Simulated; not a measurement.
**ZnCd3S4 (Cd on 75 % of the Zn sites, one arrangement): unfolded bands**

Aim: the bands of ZnCd3S4 (Cd on 75 % of the Zn sites, one arrangement) unfolded onto the small cell's zone, to see what the second element does to them. Spin–orbit coupling is left out of the bands unless a step names it.

Program: an electronic-structure code. Level of theory: DFT, LDA, plane-wave PAW, scalar-relativistic; PAW set soft_1. Results are calculated unless marked as measured.

The structure was built from a prototype and need not be the compound's stable phase.

## 1. Starting point

It takes space group Amm2 (No. 38, orthorhombic). Conventional cell: a = 4.048 Å, b = 8.096 Å, c = 11.450 Å, α = 90.00°, β = 90.00°, γ = 90.00°. Zn has 4 S at 2.48 Å nearest. Cd has 4 S at 2.48 Å nearest. Nearest to S lie 1 Zn at 2.48 Å and 3 Cd at 2.48 Å. Nearest to S lie 2 Zn at 2.48 Å and 2 Cd at 2.48 Å. Nearest to S lie 4 Cd at 2.48 Å. It derives from ZnS. How the cell was made: substitutional alloy; site: Zn; solute: Cd; fraction 0.75; sites picked by the rule 'random', which a small cell need not show; lattice typed at the start; fraction of CdS: 0.75. Farther neighbours and most contacts between anions are not listed.

## 2. Relaxation

Atoms near a foreign or missing neighbour move off the ideal sites, so they are relaxed first.

File input.yaml:

```yaml
crystal:
  lattice:
    - [0.0, 5.72475, 5.72475]
    - [5.72475, 0.0, 5.72475]
    - [5.72475, 5.72475, 0.0]
  atoms:
    - { symbol: Zn, position: [0.0, 0.0, 0.0] }
    - { symbol: Cd, position: [0.0, 0.0, 0.5] }
    - { symbol: Cd, position: [0.0, 0.5, 0.0] }
    - { symbol: Cd, position: [0.0, 0.5, 0.5] }
    - { symbol: Cd, position: [0.5, 0.0, 0.0] }
    - { symbol: Zn, position: [0.5, 0.0, 0.5] }
    - { symbol: Cd, position: [0.5, 0.5, 0.0] }
    - { symbol: Cd, position: [0.5, 0.5, 0.5] }
    - { symbol: S, position: [0.125, 0.125, 0.125] }
    - { symbol: S, position: [0.125, 0.125, 0.625] }
    - { symbol: S, position: [0.125, 0.625, 0.125] }
    - { symbol: S, position: [0.125, 0.625, 0.625] }
    - { symbol: S, position: [0.625, 0.125, 0.125] }
    - { symbol: S, position: [0.625, 0.125, 0.625] }
    - { symbol: S, position: [0.625, 0.625, 0.125] }
    - { symbol: S, position: [0.625, 0.625, 0.625] }
kpoints:
  mp_grid: { grid: [4, 4, 4] }
scf:
  occupations: { method: fermi_dirac, width: 0.02 }
  n_extra_bands: 18
hamiltonian:
  xc: lda
  pseudopotentials: { kind: paw, paw: { folder: soft_1 }, xc_functional: pbe }
output:
  forces: true
relax:
  f_tol: 0.03
  max_steps: 40
```

Started as:

```sh
$ dft run input.yaml --threads 4 --pin off --max-ram 11264MiB --backend cpu --events-out ev --progress --plain --runs-dir out
```

Numbers of over 12 decimals in the logs are rounded to 6 here.

The log of the run:

```text
scf.n_extra_bands = 18 over 96 filled bands (N_el = 192.0): the run solves 114 bands
Engine: dft, x86_64-unknown-linux-gnu
Pseudopotentials: kind: paw
Pseudopotential: Zn, paw, valence charge 12, recommended cutoff 420 eV (normal), soft_1/Zn.paw
Pseudopotential: Cd, paw, valence charge 20, recommended cutoff 420 eV (normal), soft_1/Cd.paw
Pseudopotential: S, paw, valence charge 6, recommended cutoff 420 eV (normal), soft_1/S.paw
Functional definition: SPW92
  exchange = slater_x
  correlation = pw_c
Crystal: 16 atoms, lattice volume = 375.232 Å³
Basis set: ecut = 420 eV, 7391 PW (Γ)
Bands: 114, of which v1, the nominal top of the filled ones, is band 96 counted from 1 (95 counted from 0)
Symmetry: 8 space group operations
Space group: Amm2 (ITA 38), of the structure as read, at distance tolerance 7.2e-5 Å
k-points: 18 of 64 (time reversal used)
Non-local potential: Zn, projectors of the file, l = 0: 2, l = 1: 2, l = 2: 3, l = 3: 1
Non-local potential: Cd, projectors of the file, l = 0: 3, l = 1: 2, l = 2: 2, l = 3: 1
Non-local potential: S, projectors of the file, l = 0: 2, l = 1: 2, l = 2: 1
PAW form: soft (Blöchl's): semilocal exchange-correlation on the pseudo side does not see the compensation charge
PAW frozen core: Zn, regenerated for the run's functional, and the local potential with it (the file was generated under x = pbe(κ = 0.804, μ = 0.219515), c = pbe(β = 0.066725))
PAW frozen core: Cd, regenerated for the run's functional, and the local potential with it (the file was generated under x = pbe(κ = 0.804, μ = 0.219515), c = pbe(β = 0.066725))
PAW frozen core: S, regenerated for the run's functional, and the local potential with it (the file was generated under x = pbe(κ = 0.804, μ = 0.219515), c = pbe(β = 0.066725))
PAW one-centre angular grid: Zn, 590 points (default); XC on 64 Gauss nodes
PAW one-centre angular grid: Cd, 590 points (default); XC on 64 Gauss nodes
PAW one-centre angular grid: S, 110 points (default); XC on 64 Gauss nodes
Initial density: superposition of atomic densities (chi_scale 0.1, normalization cell, long waves kept (reshape's long-wave potential 0.03 eV rms))
Initial wavefunctions: pseudopotential atomic-orbital guess
Functional: x = slater, c = lda
SCF iter   1: F=—  HF=-62166.842136 eV  |F-HF|=—  |Δ(HF+E_count)|=         —  Δρ=2.56e-2  dr2=2.11e0  ethr=3.10e-3  ⟨swp⟩=6.8  Hψ=8404  notcnv=0  defer=39
preconditioner: auto → Resta (q_TF=auto, 2.440 Å⁻¹)  ε∞=5.3  [insulator: Δε(μ)=1.259 eV  Ē_g=11.142 eV  σ=0.020 eV  W_gap=1.00  n_scr=88 (ndim 8)  ℏωp=23.0 eV  f_vac=0.039  D(μ)=0.00/eV (n_scr^D=0)  ε∞_Penn≈5.3]
SCF iter   2: F=—  HF=-62166.308278 eV  |F-HF|=—  |Δ(HF+E_count)|=   5.34e-1  Δρ=1.25e-2  dr2=5.15e-1  ethr=1.10e-3  ⟨swp⟩=2.1  Hψ=3394  notcnv=0  defer=187
SCF iter   3: F=—  HF=-62166.209472 eV  |F-HF|=—  |Δ(HF+E_count)|=   9.88e-2  Δρ=4.52e-3  dr2=6.23e-2  ethr=2.68e-4  ⟨swp⟩=2.2  Hψ=2627  notcnv=0  defer=187
SCF iter   4: F=—  HF=-62166.198783 eV  |F-HF|=—  |Δ(HF+E_count)|=   1.07e-2  Δρ=2.31e-3  dr2=1.27e-2  ethr=3.25e-5  ⟨swp⟩=3.0  Hψ=3516  notcnv=0  defer=184
SCF iter   5: F=—  HF=-62166.194741 eV  |F-HF|=—  |Δ(HF+E_count)|=   4.04e-3  Δρ=6.85e-4  dr2=1.88e-3  ethr=6.62e-6  ⟨swp⟩=2.0  Hψ=2691  notcnv=0  defer=184
SCF iter   6: F=—  HF=-62166.195077 eV  |F-HF|=—  |Δ(HF+E_count)|=   3.36e-4  Δρ=2.37e-4  dr2=2.60e-4  ethr=9.78e-7  ⟨swp⟩=2.2  Hψ=2891  notcnv=0  defer=184
SCF iter   7: F=—  HF=-62166.195179 eV  |F-HF|=—  |Δ(HF+E_count)|=   1.01e-4  Δρ=4.39e-5  dr2=9.15e-6  ethr=1.35e-7  ⟨swp⟩=2.6  Hψ=3087  notcnv=0  defer=184
SCF iter   8: F=-62166.195182 eV  HF=-62166.195182 eV  |F-HF|=1.04e-7  |Δ(HF+E_count)|=   3.26e-6  Δρ=1.48e-5  dr2=6.28e-7  ethr=4.77e-9  ⟨swp⟩=4.1  Hψ=6229  notcnv=0
SCF 1 converged in 8 iterations: F = -62166.195182 eV  dr2 = 6.28e-7
  greatest PAW one-centre occupation: 1.001 electrons in one spin orbital (limit 2), on the Cd atom at site 6 (counted from 0), in its partial waves of l = 0
relax step   1: F+E_penalty+E_count = -62166.19518171 eV  Δ(F+E_penalty+E_count) = +0.000e0 eV  max|allowed force component| = 1.226e0 eV/Å  Δτ_max = 0.0000 Å  (8 SCF iters, dr2 threshold 2.25e-5 eV, accepted)
Initial density: handed on by an earlier stage of this run
Initial wavefunctions: those handed on with the density
iter 1 solved again at ethr=1.45e-5 eV; its pass at ethr=3.10e-3 eV (dr2=2.78e-2 eV) is discarded
SCF iter   1: F=—  HF=-62166.641804 eV  |F-HF|=—  |Δ(HF+E_count)|=         —  Δρ=3.89e-3  dr2=2.90e-2  ethr=1.45e-5  ⟨swp⟩=2.9  Hψ=8473  notcnv=0  defer=185
preconditioner: auto → Resta (q_TF=auto, 2.440 Å⁻¹)  ε∞=5.5  [insulator: Δε(μ)=0.992 eV  Ē_g=10.878 eV  σ=0.020 eV  W_gap=1.00  n_scr=88 (ndim 8)  ℏωp=23.0 eV  f_vac=0.088  D(μ)=0.00/eV (n_scr^D=0)  ε∞_Penn≈5.5]
SCF iter   2: F=—  HF=-62166.637360 eV  |F-HF|=—  |Δ(HF+E_count)|=   4.44e-3  Δρ=1.97e-3  dr2=7.92e-3  ethr=1.45e-5  ⟨swp⟩=2.0  Hψ=2606  notcnv=0  defer=185
SCF iter   3: F=—  HF=-62166.636939 eV  |F-HF|=—  |Δ(HF+E_count)|=   4.21e-4  Δρ=1.03e-3  dr2=2.23e-3  ethr=4.13e-6  ⟨swp⟩=2.1  Hψ=2957  notcnv=0  defer=185
SCF iter   4: F=—  HF=-62166.636077 eV  |F-HF|=—  |Δ(HF+E_count)|=   8.62e-4  Δρ=1.99e-4  dr2=1.85e-4  ethr=1.16e-6  ⟨swp⟩=2.0  Hψ=3023  notcnv=0  defer=185
SCF iter   5: F=-62166.636038 eV  HF=-62166.636047 eV  |F-HF|=9.63e-6  |Δ(HF+E_count)|=   2.97e-5  Δρ=5.21e-5  dr2=2.41e-5  ethr=4.89e-8  ⟨swp⟩=3.1  Hψ=7674  notcnv=0
SCF 2 converged in 5 iterations: F = -62166.636038 eV  dr2 = 2.41e-5
  greatest PAW one-centre occupation: 1.001 electrons in one spin orbital (limit 2), on the Cd atom at site 7 (counted from 0), in its partial waves of l = 0
relax step   2: F+E_penalty+E_count = -62166.63603767 eV  Δ(F+E_penalty+E_count) = -4.409e-1 eV  max|allowed force component| = 1.494e-1 eV/Å  Δτ_max = 0.1210 Å  (5 SCF iters, dr2 threshold 9.39e-5 eV, accepted)
SCF iter   1: F=—  HF=-62166.649127 eV  |F-HF|=—  |Δ(HF+E_count)|=         —  Δρ=7.80e-4  dr2=1.20e-3  ethr=5.53e-6  ⟨swp⟩=4.7  Hψ=5113  notcnv=0  defer=185
preconditioner: auto → Resta (q_TF=auto, 2.440 Å⁻¹)  ε∞=5.5  [insulator: Δε(μ)=0.980 eV  Ē_g=10.871 eV  σ=0.020 eV  W_gap=1.00  n_scr=88 (ndim 8)  ℏωp=23.0 eV  f_vac=0.089  D(μ)=0.00/eV (n_scr^D=0)  ε∞_Penn≈5.5]
SCF iter   2: F=—  HF=-62166.648850 eV  |F-HF|=—  |Δ(HF+E_count)|=   2.77e-4  Δρ=3.97e-4  dr2=3.56e-4  ethr=6.23e-7  ⟨swp⟩=2.0  Hψ=3013  notcnv=0  defer=185
SCF iter   3: F=—  HF=-62166.648821 eV  |F-HF|=—  |Δ(HF+E_count)|=   2.86e-5  Δρ=2.19e-4  dr2=1.08e-4  ethr=1.86e-7  ⟨swp⟩=2.0  Hψ=2558  notcnv=0  defer=185
SCF iter   4: F=—  HF=-62166.648780 eV  |F-HF|=—  |Δ(HF+E_count)|=   4.13e-5  Δρ=4.28e-5  dr2=9.58e-6  ethr=5.63e-8  ⟨swp⟩=2.0  Hψ=2647  notcnv=0  defer=185
SCF iter   5: F=—  HF=-62166.648779 eV  |F-HF|=—  |Δ(HF+E_count)|=   1.05e-6  Δρ=1.86e-5  dr2=1.64e-6  ethr=4.99e-9  ⟨swp⟩=2.1  Hψ=2978  notcnv=0  defer=185
SCF iter   6: F=-62166.648779 eV  HF=-62166.648779 eV  |F-HF|=5.75e-8  |Δ(HF+E_count)|=   3.47e-7  Δρ=6.79e-6  dr2=2.01e-7  ethr=7.27e-10  ⟨swp⟩=4.0  Hψ=6846  notcnv=0
SCF 3 converged in 6 iterations: F = -62166.648779 eV  dr2 = 2.01e-7
relax step   3: F+E_penalty+E_count = -62166.64877875 eV  Δ(F+E_penalty+E_count) = -1.274e-2 eV  max|allowed force component| = 3.942e-2 eV/Å  Δτ_max = 0.0212 Å  (6 SCF iters, dr2 threshold 1.40e-6 eV, accepted)
SCF iter   1: F=—  HF=-62166.649169 eV  |F-HF|=—  |Δ(HF+E_count)|=         —  Δρ=1.11e-4  dr2=3.62e-5  ethr=7.71e-8  ⟨swp⟩=3.9  Hψ=5407  notcnv=0  defer=185
preconditioner: auto → Resta (q_TF=auto, 2.440 Å⁻¹)  ε∞=5.5  [insulator: Δε(μ)=0.980 eV  Ē_g=10.872 eV  σ=0.020 eV  W_gap=1.00  n_scr=88 (ndim 8)  ℏωp=23.0 eV  f_vac=0.089  D(μ)=0.00/eV (n_scr^D=0)  ε∞_Penn≈5.5]
SCF iter   2: F=—  HF=-62166.649098 eV  |F-HF|=—  |Δ(HF+E_count)|=   7.14e-5  Δρ=6.10e-5  dr2=1.11e-5  ethr=1.89e-8  ⟨swp⟩=1.0  Hψ=2376  notcnv=0  defer=185
SCF iter   3: F=—  HF=-62166.649095 eV  |F-HF|=—  |Δ(HF+E_count)|=   2.99e-6  Δρ=1.21e-5  dr2=9.49e-7  ethr=5.81e-9  ⟨swp⟩=2.0  Hψ=2479  notcnv=0  defer=185
SCF iter   4: F=—  HF=-62166.649095 eV  |F-HF|=—  |Δ(HF+E_count)|=   5.29e-8  Δρ=1.42e-5  dr2=5.18e-7  ethr=4.94e-10  ⟨swp⟩=2.2  Hψ=3079  notcnv=0  defer=185
SCF iter   5: F=-62166.649095 eV  HF=-62166.649095 eV  |F-HF|=2.11e-8  |Δ(HF+E_count)|=   2.34e-7  Δρ=2.68e-6  dr2=4.02e-8  ethr=5.21e-11  ⟨swp⟩=4.0  Hψ=8021  notcnv=0
SCF 4 converged in 5 iterations: F = -62166.649095 eV  dr2 = 4.02e-8
relax step   4: F+E_penalty+E_count = -62166.64909469 eV  Δ(F+E_penalty+E_count) = -3.159e-4 eV  max|allowed force component| = 1.714e-2 eV/Å  Δτ_max = 0.0033 Å  (5 SCF iters, accepted)
NSCF: frozen V_eff on 18 k-points
the band table was solved once a step of the walk had ended and its energy, with any forces and stress, was formed, with the checks that follow a solve (9993 applications of the Hamiltonian). They found nothing against the state; the energy, forces and stress were not computed again (output.eigenvalues in the input reference)
SCF converged after 5 iterations
Free energy (F): -62166.649095 eV
Harris-Foulkes:  -62166.649095 eV  (|F-HF|=2.11e-8)
Internal energy: -62166.649095 eV  (E = F + TS)
E sigma→0 (E₀):  -62166.649095 eV
Fermi energy:    6.959627 eV
--- Per-component energies (eV) ---
  E_band       = -3082.442711
  E_kinetic    = 3785.683174
  E_local      = -28985.783409  (includes V_loc(G=0)·N_el)
  E_nonlocal   = 2692.016096
  E_hartree    = 12820.213896
  E_xc         = -1793.540302
  E_vxc        = -1941.564630  (∫ρ·V_xc dr)
  E_paw        = -32042.190505  (= ΣΔE_a)
  E_vpaw       = -4273.219979  (= ΣTr[D̂ρ^β])
  E_aug_tail   = 0.001185  (compensation charges beyond the density's cutoff)
  E_ewald      = -18651.988513
  E_core_change = 8.939285  (= ΣΔE_core)
  E_smearing   = -0.000000  (= −TS)
  E_closure    = -0.000000  (closes the sum)
  Σ components = -62166.649095   (vs F -62166.649095, Δ=0.00e0)
--- Forces (eV/Å), atoms counted from 1 ---
  atom   1  Zn     0.00000000     0.01714265     0.00000000
  atom   2  Cd     0.00250723     0.00702313     0.00250723
  atom   3  Cd     0.00000000    -0.00197764    -0.00000000
  atom   4  Cd    -0.00250723     0.00702313    -0.00250723
  atom   5  Cd     0.00250723     0.00702313     0.00250723
  atom   6  Zn     0.00000000     0.01714265     0.00000000
  atom   7  Cd    -0.00250723     0.00702313    -0.00250723
  atom   8  Cd     0.00000000    -0.00197764    -0.00000000
  atom   9  S     -0.00160727    -0.00594474    -0.00160727
  atom  10  S     -0.00000000    -0.01566561     0.00000000
  atom  11  S      0.00160727    -0.00594474     0.00160727
  atom  12  S     -0.00000000    -0.00166772     0.00000000
  atom  13  S     -0.00000000    -0.01566561     0.00000000
  atom  14  S     -0.00160727    -0.00594474    -0.00160727
  atom  15  S     -0.00000000    -0.00166772     0.00000000
  atom  16  S      0.00160727    -0.00594474     0.00160727
  max |Σ_I F_I| component: 2.31e-5 eV/Å
--- Band table (eV; the first three rows and the last of 18) ---
  k-point 0: bands = [... 92 lower, 5.7597, 6.4269, 6.4345, 6.4665, 7.4466, 9.2027, 9.2080, 9.2094, ... 14 higher]
  k-point 1: bands = [... 92 lower, 5.7837, 5.7910, 6.3192, 6.3225, 8.3381, 9.2061, 9.8189, 9.8267, ... 14 higher]
  k-point 2: bands = [... 92 lower, 6.0355, 6.0355, 6.0441, 6.0441, 9.0715, 9.0715, 10.3084, 10.3084, ... 14 higher]
  k-point 17: bands = [... 92 lower, 5.5133, 5.6698, 5.7228, 5.7421, 9.8886, 9.9647, 10.3627, 10.5236, ... 14 higher]
--- Relaxed structure (4 steps of the walk, 4 accepted, 0 SCFs on fresh bases) ---
  F+E_penalty+E_count = -62166.64909469 eV   max|allowed force component| = 1.714e-2 eV/Å
  atoms:
    - { symbol: Zn, position: [-0.000179353, 0.000179353, -0.000179353] }
    - { symbol: Cd, position: [-0.000224754, 0.00252546, 0.499775] }
    - { symbol: Cd, position: [0.0014421, 0.498558, 0.0014421] }
    - { symbol: Cd, position: [-0.000224754, 0.497924, 0.499775] }
    - { symbol: Cd, position: [0.499775, 0.00252546, -0.000224754] }
    - { symbol: Zn, position: [0.499821, 0.000179353, 0.499821] }
    - { symbol: Cd, position: [0.499775, 0.497924, -0.000224754] }
    - { symbol: Cd, position: [0.501442, 0.498558, 0.501442] }
    - { symbol: S, position: [0.118549, 0.118695, 0.118549] }
    - { symbol: S, position: [0.137091, 0.112909, 0.637091] }
    - { symbol: S, position: [0.118549, 0.644206, 0.118549] }
    - { symbol: S, position: [0.124997, 0.625003, 0.624997] }
    - { symbol: S, position: [0.637091, 0.112909, 0.137091] }
    - { symbol: S, position: [0.618549, 0.118695, 0.618549] }
    - { symbol: S, position: [0.624997, 0.625003, 0.124997] }
    - { symbol: S, position: [0.618549, 0.644206, 0.618549] }
```

The job ended after 30 s (4 threads of Intel Xeon 6975P-C (Granite Rapids), shared host; peak memory 1.5 GiB; 1.9 min of CPU time).

The steps of the relaxation:

```tsv
step	energy less that of the first step (eV)	largest force component (eV/Å)
1	0.0000	1.2258
2	-0.4409	0.1494
3	-0.4536	0.0394
4	-0.4539	0.0171
```

Forces are held to the 8 operations that the run works with; a distortion that breaks them can't arise in this run.

The atoms that moved most (Å):

```tsv
atom	dx	dy	dz	length
S13	0.000	0.138	0.000	0.138
S10	0.000	0.138	0.000	0.138
S9	-0.073	-0.074	-0.073	0.127
S11	0.073	-0.074	0.073	0.127
S14	-0.073	-0.074	-0.073	0.127
S16	0.073	-0.074	0.073	0.127
Cd7	-0.013	-0.003	-0.013	0.019
Cd4	-0.013	-0.003	-0.013	0.019
```

Numbers from this step:

| Quantity | Value |
| --- | --- |
| free energy | -62166.6491 eV |
| Fermi energy | 6.960 eV |
| symmetry operations | 8 |
| gap on the k-mesh | 0.9801 eV |

The relaxation ends 28 meV an atom lower, with a largest force component of 0.017 eV/Å.

(Part 1 of 2 ends here.)

[Logs are printed without paths, hosts, clocks, repeated set-up lines and the standing remarks that a program may print on its own settings, such as how far it seeks lower states.]

[Hosts, paths, dates, database ids (printed as entryN), source tags and the programs' standing remarks are cut or masked in the printed files.]

[Maps of the electrostatic potential energy from the program leave out the sawtooth potential of an applied field or a dipole correction, so their vacuum need not be flat; work functions include it.]
